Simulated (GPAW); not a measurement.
# 1T-SrBr2 monolayer: work function by functional and basis

Aim: the work function of both faces of 1T-SrBr2 monolayer, and its spread over functionals and bases. Where a layer proves gapped, the work function hangs on where the smearing puts the Fermi level, and the band edges take its place.

Program: GPAW 26.7.0. Level of theory: GPAW, PAW setups; layer in a repeated cell with vacuum, relaxation of atoms and in-plane cell, in the first sound run; inputs show where later runs differ. Results are calculated unless marked as measured.

Report form: the programs' logs are mostly left out.

### 1. Starting point

The cell holds 3 atoms: 2 Br and 1 Sr. Its edges and angles: a = 4.258 Å, b = 4.258 Å, c = 19.686 Å, α = 90.0°, β = 90.0°, γ = 120.0°. Vacuum lies along c.

### 2. Relaxing the atoms

Forces are removed first; all later runs use this geometry.

run.py

```python
import json
import numpy as np
from ase import Atoms
from ase.filters import FrechetCellFilter
from ase.optimize import BFGS
from gpaw import GPAW, PW

slab = Atoms(
    ['Br', 'Sr', 'Br'],
    positions=[
        [2.12913, 1.22926, 8.00000],
        [0.00000, 0.00000, 9.84282],
        [-0.00000, 2.45851, 11.68564]],
    cell=[[4.25826, 0.0, 0.0], [-2.12913, 3.68777, 0.0], [0.0, 0.0, 19.6856]],
    pbc=[True, True, True])

slab.calc = GPAW(mode=PW(600), xc='PBE', kpts={'size': (9, 9, 1), 'gamma': True},
                 occupations={'name': 'fermi-dirac', 'width': 0.05}, nbands='160%',
                 convergence={'density': 1e-05}, maxiter=200,
                 symmetry={'tolerance': 1e-3}, txt='slab.txt')
result = {}
# The in-plane cell is free; stress needs a cell that repeats along all three vectors
path = []
opt = BFGS(FrechetCellFilter(slab, mask=[1, 1, 0, 0, 0, 1]), maxstep=0.2)
opt.attach(lambda: path.append((slab.get_potential_energy(), slab.positions.tolist(), slab.get_forces().tolist())))
result['relaxed'] = bool(opt.run(fmax=0.02, steps=45))
result['path'] = path
result['cell'] = slab.cell.tolist()
print('in-plane lattice', slab.cell.cellpar().round(4)[[0, 1, 5]])
energy = slab.get_potential_energy()
fermi = slab.calc.get_fermi_level()
v = slab.calc.get_electrostatic_potential().mean((0, 1)) - fermi
n = slab.calc.get_pseudo_density().mean((0, 1))
L = slab.cell[2, 2]
z = np.arange(len(v)) * L / len(v)
low, high = slab.positions[:, 2].min(), slab.positions[:, 2].max()
below, above = np.interp([low - 5.8, high + 5.8], z, v)
slopes = [np.interp(x, z, np.gradient(v, z)) for x in (low - 5.8, high + 5.8)]
eps = np.array([[slab.calc.get_eigenvalues(k, s) for k in range(len(slab.calc.get_ibz_k_points()))]
                for s in range(slab.calc.get_number_of_spins())]) - fermi
top, bottom = eps[eps < 0].max(), eps[eps > 0].min()
dipole = slab.get_dipole_moment()[2]
print(f'energy {energy:.4f} eV, Fermi level {fermi:.4f} eV, dipole {dipole:.5f} e A')
print(f'potential 5.8 A off the faces, from the Fermi level: lower {below:.4f} eV, upper {above:.4f} eV')
print(f'slope of the potential there: lower {slopes[0]:.5f}, upper {slopes[1]:.5f} eV/A')
print(f'nearest levels on the mesh: {top:.4f} and {bottom:.4f} eV')
print('magnetic moment', round(slab.get_magnetic_moment(), 3))
result.update(energy=energy, fermi=fermi, dipole=dipole, below=below, above=above, slopes=slopes, edges=[top, bottom],
              z=z.tolist(), v=v.tolist(), n=n.tolist(), positions=slab.positions.tolist(),
              forces=slab.get_forces(apply_constraint=False).tolist(), moments=slab.get_magnetic_moments().tolist())
json.dump(result, open('result.json', 'w'))
```

Launch:

```sh
> OMP_NUM_THREADS=1 OPENBLAS_NUM_THREADS=1 python run.py
```

The job ended after 6.3 min (1 thread of Arm Neoverse V1, shared host; peak memory 0.43 GiB).

Numbers from this step:

```yaml
dipole_along_the_normal: 4.47e-4 e·Å
levels_nearest_the_fermi_level_on_the_mesh: -2.585, 2.419 eV from the Fermi level
```

Table of electrostatic potential energy of an electron (without an applied field's), less the Fermi level, planar mean by z:

```tsv
z (Å)	electrostatic potential energy of an electron (without an applied field's), less the Fermi level, planar mean (eV)
0.0	4.91
0.5	4.91
1.0	4.91
1.5	4.91
2.0	4.91
2.5	4.91
3.0	4.91
3.5	4.91
4.0	4.91
4.5	4.91
5.0	4.91
5.5	4.90
6.0	4.88
6.5	4.79
7.0	4.33
7.5	2.21
8.0	-4.69
8.5	-6.88
9.0	-2.84
9.5	-6.89
10.0	-9.02
10.5	-3.43
11.0	-4.83
11.5	-7.22
12.0	0.275
12.5	3.88
13.0	4.69
13.5	4.86
14.0	4.89
14.5	4.90
15.0	4.90
15.5	4.90
16.0	4.90
16.5	4.90
17.0	4.91
17.5	4.91
18.0	4.91
18.5	4.91
19.0	4.91
19.5	4.91
```

Pseudo valence density, planar mean against z:

```tsv
z (Å)	pseudo valence density, planar mean (e/Å³)
0.00	0
0.53	0
1.05	0
1.58	0
2.11	0
2.64	0
3.16	0
3.69	8.9e-7
4.22	5.3e-6
4.75	2.7e-5
5.27	1.4e-4
5.80	7.2e-4
6.33	0.00374
6.85	0.0197
7.38	0.0946
7.91	0.223
8.44	0.229
8.96	0.244
9.49	0.336
10.02	0.404
10.55	0.248
11.07	0.250
11.60	0.222
12.13	0.144
12.65	0.0339
13.18	0.00651
13.71	0.00124
14.24	2.4e-4
14.76	4.6e-5
15.29	8.8e-6
15.82	1.8e-6
16.35	0
16.87	0
17.40	0
17.93	0
18.46	0
18.98	0
19.51	0
```

The relaxation lowered the energy of the cell by 0.191 eV (energies extrapolated to zero smearing; the optimiser's log prints free energies). The largest force left on a free atom is 0.0057 eV/Å.

### 3. The slab's potential

The work function is the vacuum plateau of the electrostatic potential less the Fermi level; a dipole layer lets the two faces have plateaus of their own.

This step: GPAW, PAW setups; slab in vacuum (GPAW 26.7.0).

The cell differs from the one that the last finished run ended in (c 19.686 → 19.115 Å).

Changes to run.py since step 2:

```diff
@@ -3,4 +3,2 @@
 from ase import Atoms
-from ase.filters import FrechetCellFilter
-from ase.optimize import BFGS
 from gpaw import GPAW, PW
@@ -10,21 +8,14 @@
     positions=[
-        [2.12913, 1.22926, 8.00000],
-        [0.00000, 0.00000, 9.84282],
-        [-0.00000, 2.45851, 11.68564]],
-    cell=[[4.25826, 0.0, 0.0], [-2.12913, 3.68777, 0.0], [0.0, 0.0, 19.6856]],
-    pbc=[True, True, True])
+        [2.31036, 1.33389, 8.00000],
+        [0.00000, 0.00000, 9.55736],
+        [-0.00000, 2.66777, 11.11472]],
+    cell=[[4.62072, -0.0, 0.0], [-2.31036, 4.00167, 0.0], [0.0, 0.0, 19.1147]],
+    pbc=[True, True, False])
 
-slab.calc = GPAW(mode=PW(600), xc='PBE', kpts={'size': (9, 9, 1), 'gamma': True},
+slab.calc = GPAW(mode=PW(400), xc='PBE', kpts={'size': (9, 9, 1), 'gamma': True},
                  occupations={'name': 'fermi-dirac', 'width': 0.05}, nbands='160%',
                  convergence={'density': 1e-05}, maxiter=200,
+                 poissonsolver={'dipolelayer': 'xy'},
                  symmetry={'tolerance': 1e-3}, txt='slab.txt')
 result = {}
-# The in-plane cell is free; stress needs a cell that repeats along all three vectors
-path = []
-opt = BFGS(FrechetCellFilter(slab, mask=[1, 1, 0, 0, 0, 1]), maxstep=0.2)
-opt.attach(lambda: path.append((slab.get_potential_energy(), slab.positions.tolist(), slab.get_forces().tolist())))
-result['relaxed'] = bool(opt.run(fmax=0.02, steps=45))
-result['path'] = path
-result['cell'] = slab.cell.tolist()
-print('in-plane lattice', slab.cell.cellpar().round(4)[[0, 1, 5]])
 energy = slab.get_potential_energy()
```

Run time: 31 s. Hardware: 1 thread; peak memory 0.24 GiB.

This step gave:

```yaml
dipole_along_the_normal: 2.11e-4 e·Å
levels_nearest_the_fermi_level_on_the_mesh: -2.399, 2.606 eV from the Fermi level
upper_work_function: 5.091 eV
lower_work_function: 5.093 eV
upper_ionisation_energy: 7.490 eV
```

The electrostatic potential energy of an electron (without an applied field's), less the Fermi level, planar mean by z:

```tsv
z (Å)	electrostatic potential energy of an electron (without an applied field's), less the Fermi level, planar mean (eV)
0.0	5.09
0.5	5.09
1.0	5.09
1.5	5.09
2.0	5.09
2.5	5.09
3.0	5.09
3.5	5.09
4.0	5.09
4.5	5.09
5.0	5.09
5.5	5.08
6.0	5.03
6.5	4.80
7.0	3.70
7.5	-0.947
8.0	-7.57
8.5	-3.65
9.0	-4.09
9.5	-9.40
10.0	-5.40
10.5	-2.90
11.0	-7.41
11.5	-2.81
12.0	3.11
12.5	4.67
13.0	5.00
13.5	5.07
14.0	5.09
14.5	5.09
15.0	5.09
15.5	5.09
16.0	5.09
16.5	5.09
17.0	5.09
17.5	5.09
18.0	5.09
18.5	5.09
19.0	5.09
```

Table of pseudo valence density, planar mean by z:

```tsv
z (Å)	pseudo valence density, planar mean (e/Å³)
0.00	0
0.42	0
1.06	0
1.49	0
2.12	0
2.55	0
2.97	6.4e-7
3.61	1.5e-6
4.04	6.7e-6
4.67	5.2e-5
5.10	2.0e-4
5.52	7.4e-4
6.16	0.00540
6.58	0.0206
7.22	0.129
7.65	0.225
8.07	0.220
8.71	0.244
9.13	0.309
9.77	0.391
10.19	0.256
10.83	0.246
11.26	0.219
11.68	0.191
12.32	0.0397
12.74	0.0106
13.38	0.00143
13.81	3.8e-4
14.23	1.0e-4
14.87	1.4e-5
15.29	4.1e-6
15.93	0
16.35	0
16.78	0
17.42	0
17.84	0
18.48	0
18.90	0
```

The layer is gapped, so the Fermi level lies somewhere inside the gap, set by smearing and numerics, and these work functions are no property of the material; the band edges below the vacuum level are. The potential is flat to 6.4e-6 eV/Å where it is read, so the vacuum is wide enough.

### 4. Self-consistent run: xc = "LDA"

The same geometry under LDA, to see how far the functional moves the levels against the vacuum.

Changes to run.py since step 3:

```diff
@@ -14,3 +14,3 @@
 
-slab.calc = GPAW(mode=PW(400), xc='PBE', kpts={'size': (9, 9, 1), 'gamma': True},
+slab.calc = GPAW(mode=PW(400), xc='LDA', kpts={'size': (9, 9, 1), 'gamma': True},
                  occupations={'name': 'fermi-dirac', 'width': 0.05}, nbands='160%',
```

It took 30 s on 1 thread; peak memory 0.22 GiB.

This step gave:

* dipole along the normal: 2.10e-4 e·Å
* levels nearest the Fermi level on the mesh: -2.338, 2.369 eV from the Fermi level
* upper work function: 5.344 eV
* lower work function: 5.346 eV
* upper ionisation energy: 7.682 eV

Table of electrostatic potential energy of an electron (without an applied field's), less the Fermi level, planar mean by z:

```tsv
z (Å)	electrostatic potential energy of an electron (without an applied field's), less the Fermi level, planar mean (eV)
0.0	5.34
0.5	5.35
1.0	5.35
1.5	5.35
2.0	5.35
2.5	5.35
3.0	5.35
3.5	5.35
4.0	5.35
4.5	5.35
5.0	5.34
5.5	5.33
6.0	5.29
6.5	5.06
7.0	3.96
7.5	-0.664
8.0	-7.24
8.5	-3.31
9.0	-3.74
9.5	-9.03
10.0	-5.05
10.5	-2.56
11.0	-7.08
11.5	-2.52
12.0	3.37
12.5	4.93
13.0	5.26
13.5	5.33
14.0	5.34
14.5	5.34
15.0	5.34
15.5	5.34
16.0	5.34
16.5	5.34
17.0	5.34
17.5	5.34
18.0	5.34
18.5	5.34
19.0	5.34
```

The pseudo valence density, planar mean by z:

```tsv
z (Å)	pseudo valence density, planar mean (e/Å³)
4	5.5e-6
5	1.4e-4
6	0.00342
7	0.0724
8	0.221
9	0.276
10	0.305
11	0.226
12	0.101
13	0.00485
14	2.0e-4
15	8.5e-6
```

Force by atom:

```tsv
atom	x (eV/Å)	y (eV/Å)	z (eV/Å)	size
Br1	0.000	0.000	0.353	0.353
Sr2	0.000	0.000	0.000	0.000
Br3	0.000	0.000	-0.353	0.353
```

The highest filled level lies 2.34 eV under the Fermi level, so the ionisation energy from the upper face is 5.344 + 2.34 = 7.682 eV, against 7.490 eV in the base run.

### 5. Self-consistent run: xc = "RPBE"

The same geometry under RPBE, to see how far the functional moves the levels against the vacuum.

Changes to run.py since step 4:

```diff
@@ -14,3 +14,3 @@
 
-slab.calc = GPAW(mode=PW(400), xc='LDA', kpts={'size': (9, 9, 1), 'gamma': True},
+slab.calc = GPAW(mode=PW(400), xc='RPBE', kpts={'size': (9, 9, 1), 'gamma': True},
                  occupations={'name': 'fermi-dirac', 'width': 0.05}, nbands='160%',
```

The job ended after 33 s (1 thread; peak memory 0.24 GiB).

This step gave:

- dipole along the normal: 2.11e-4 e·Å
- levels nearest the Fermi level on the mesh: -2.443, 2.745 eV from the Fermi level
- upper work function: 4.986 eV
- lower work function: 4.988 eV
- upper ionisation energy: 7.429 eV

The highest filled level lies 2.44 eV under the Fermi level, so the ionisation energy from the upper face is 4.986 + 2.44 = 7.429 eV, against 7.490 eV in the base run.

### 6. Self-consistent run: xc = "vdW-DF2"

The same geometry under vdW-DF2, to see how far the functional moves the levels against the vacuum (the van der Waals functionals take revPBE setups).

Changes to run.py since step 5:

```diff
@@ -14,3 +14,3 @@
 
-slab.calc = GPAW(mode=PW(400), xc='RPBE', kpts={'size': (9, 9, 1), 'gamma': True},
+slab.calc = GPAW(mode=PW(400), xc='vdW-DF2', kpts={'size': (9, 9, 1), 'gamma': True},
                  occupations={'name': 'fermi-dirac', 'width': 0.05}, nbands='160%',
```

It took 44 s on 1 thread; peak memory 0.5 GiB.

This step gave:

- levels nearest the Fermi level on the mesh: -2.606, 2.046 eV from the Fermi level
- upper work function: 5.194 eV
- lower work function: 5.197 eV
- upper ionisation energy: 7.800 eV

The highest filled level lies 2.61 eV under the Fermi level, so the ionisation energy from the upper face is 5.194 + 2.61 = 7.800 eV, against 7.490 eV in the base run.

### 7. OptPBE vdW: xc = "optPBE-vdW"

The same geometry under optPBE-vdW, to see how far the functional moves the levels against the vacuum (the van der Waals functionals take revPBE setups).

Changes to run.py since step 6:

```diff
@@ -14,3 +14,3 @@
 
-slab.calc = GPAW(mode=PW(400), xc='vdW-DF2', kpts={'size': (9, 9, 1), 'gamma': True},
+slab.calc = GPAW(mode=PW(400), xc='optPBE-vdW', kpts={'size': (9, 9, 1), 'gamma': True},
                  occupations={'name': 'fermi-dirac', 'width': 0.05}, nbands='160%',
```

Run time: 44 s. Hardware: 1 thread; peak memory 0.5 GiB.

Numbers from this step:

```
levels nearest the Fermi level on the mesh : -2.525, 2.394 eV from the Fermi level
upper work function                        : 5.157 eV
lower work function                        : 5.159 eV
upper ionisation energy                    : 7.682 eV
```

Table of electrostatic potential energy of an electron (without an applied field's), less the Fermi level, planar mean by z:

z (Å), electrostatic potential energy of an electron (without an applied field's), less the Fermi level, planar mean (eV) and a bar from the least value:
```
      0.0       5.16 ##############################
      0.5       5.16 ##############################
      1.0       5.16 ##############################
      1.5       5.16 ##############################
      2.0       5.16 ##############################
      2.5       5.16 ##############################
      3.0       5.16 ##############################
      3.5       5.16 ##############################
      4.0       5.16 ##############################
      4.5       5.16 ##############################
      5.0       5.16 ##############################
      5.5       5.14 ##############################
      6.0       5.09 ##############################
      6.5       4.84 #############################
      7.0       3.71 ###########################
      7.5      -0.96 #################
      8.0      -7.62 ####
      8.5      -3.73 ############
      9.0      -4.20 ###########
      9.5      -9.51 
     10.0      -5.51 ########
     10.5      -2.99 #############
     11.0      -7.47 ####
     11.5      -2.83 ##############
     12.0       3.11 ##########################
     12.5       4.70 #############################
     13.0       5.06 ##############################
     13.5       5.13 ##############################
     14.0       5.15 ##############################
     14.5       5.16 ##############################
     15.0       5.16 ##############################
     15.5       5.16 ##############################
     16.0       5.16 ##############################
     16.5       5.16 ##############################
     17.0       5.16 ##############################
     17.5       5.16 ##############################
     18.0       5.16 ##############################
     18.5       5.16 ##############################
     19.0       5.16 ##############################
```

The highest filled level lies 2.52 eV under the Fermi level, so the ionisation energy from the upper face is 5.157 + 2.52 = 7.682 eV, against 7.490 eV in the base run.

### 8. Self-consistent run: xc = "revPBE"

The same geometry under revPBE, to see how far the functional moves the levels against the vacuum.

Changes to run.py since step 7:

```diff
@@ -14,3 +14,3 @@
 
-slab.calc = GPAW(mode=PW(400), xc='optPBE-vdW', kpts={'size': (9, 9, 1), 'gamma': True},
+slab.calc = GPAW(mode=PW(400), xc='revPBE', kpts={'size': (9, 9, 1), 'gamma': True},
                  occupations={'name': 'fermi-dirac', 'width': 0.05}, nbands='160%',
```

Wall time 32 s (1 thread); peak memory 0.24 GiB.

Numbers from this step:

* levels nearest the Fermi level on the mesh: -2.423, 2.777 eV from the Fermi level
* upper work function: 4.994 eV
* lower work function: 4.997 eV
* upper ionisation energy: 7.417 eV

Table of electrostatic potential energy of an electron (without an applied field's), less the Fermi level, planar mean by z:

```tsv
z (Å)	electrostatic potential energy of an electron (without an applied field's), less the Fermi level, planar mean (eV)
0.0	5.00
0.5	5.00
1.0	5.00
1.5	5.00
2.0	5.00
2.5	5.00
3.0	5.00
3.5	5.00
4.0	5.00
4.5	5.00
5.0	4.99
5.5	4.98
6.0	4.93
6.5	4.70
7.0	3.61
7.5	-1.04
8.0	-7.67
8.5	-3.76
9.0	-4.21
9.5	-9.53
10.0	-5.53
10.5	-3.01
11.0	-7.51
11.5	-2.90
12.0	3.02
12.5	4.58
13.0	4.91
13.5	4.98
14.0	4.99
14.5	4.99
15.0	4.99
15.5	4.99
16.0	4.99
16.5	4.99
17.0	4.99
17.5	4.99
18.0	4.99
18.5	4.99
19.0	5.00
```

The highest filled level lies 2.42 eV under the Fermi level, so the ionisation energy from the upper face is 4.994 + 2.42 = 7.417 eV, against 7.490 eV in the base run.

### 9. Real-space grid: mode = "fd"

A real-space grid is a second complete basis, so it checks the plane-wave result.

Changes to run.py since step 8:

```diff
@@ -3,3 +3,3 @@
 from ase import Atoms
-from gpaw import GPAW, PW
+from gpaw import GPAW
 
@@ -14,3 +14,3 @@
 
-slab.calc = GPAW(mode=PW(400), xc='revPBE', kpts={'size': (9, 9, 1), 'gamma': True},
+slab.calc = GPAW(mode='fd', h=0.18, xc='PBE', kpts={'size': (9, 9, 1), 'gamma': True},
                  occupations={'name': 'fermi-dirac', 'width': 0.05}, nbands='160%',
```

Wall time 93 s (1 thread); peak memory 0.61 GiB.

This step gave:

```
dipole along the normal                    : 2.37e-4 e·Å
levels nearest the Fermi level on the mesh : -2.389, 2.614 eV from the Fermi level
upper work function                        : 5.101 eV
lower work function                        : 5.103 eV
upper ionisation energy                    : 7.490 eV
```

The highest filled level lies 2.39 eV under the Fermi level, so the ionisation energy from the upper face is 5.101 + 2.39 = 7.490 eV, against 7.490 eV in the base run.

(Continued in part 2 of 2.)

[Logs are printed without paths, hosts, clocks, repeated set-up lines and the standing remarks that a program may print on its own settings, such as how far it seeks lower states.]

[Hosts, paths, dates, database ids (printed as entryN), source tags and the programs' standing remarks are cut or masked in the printed files.]
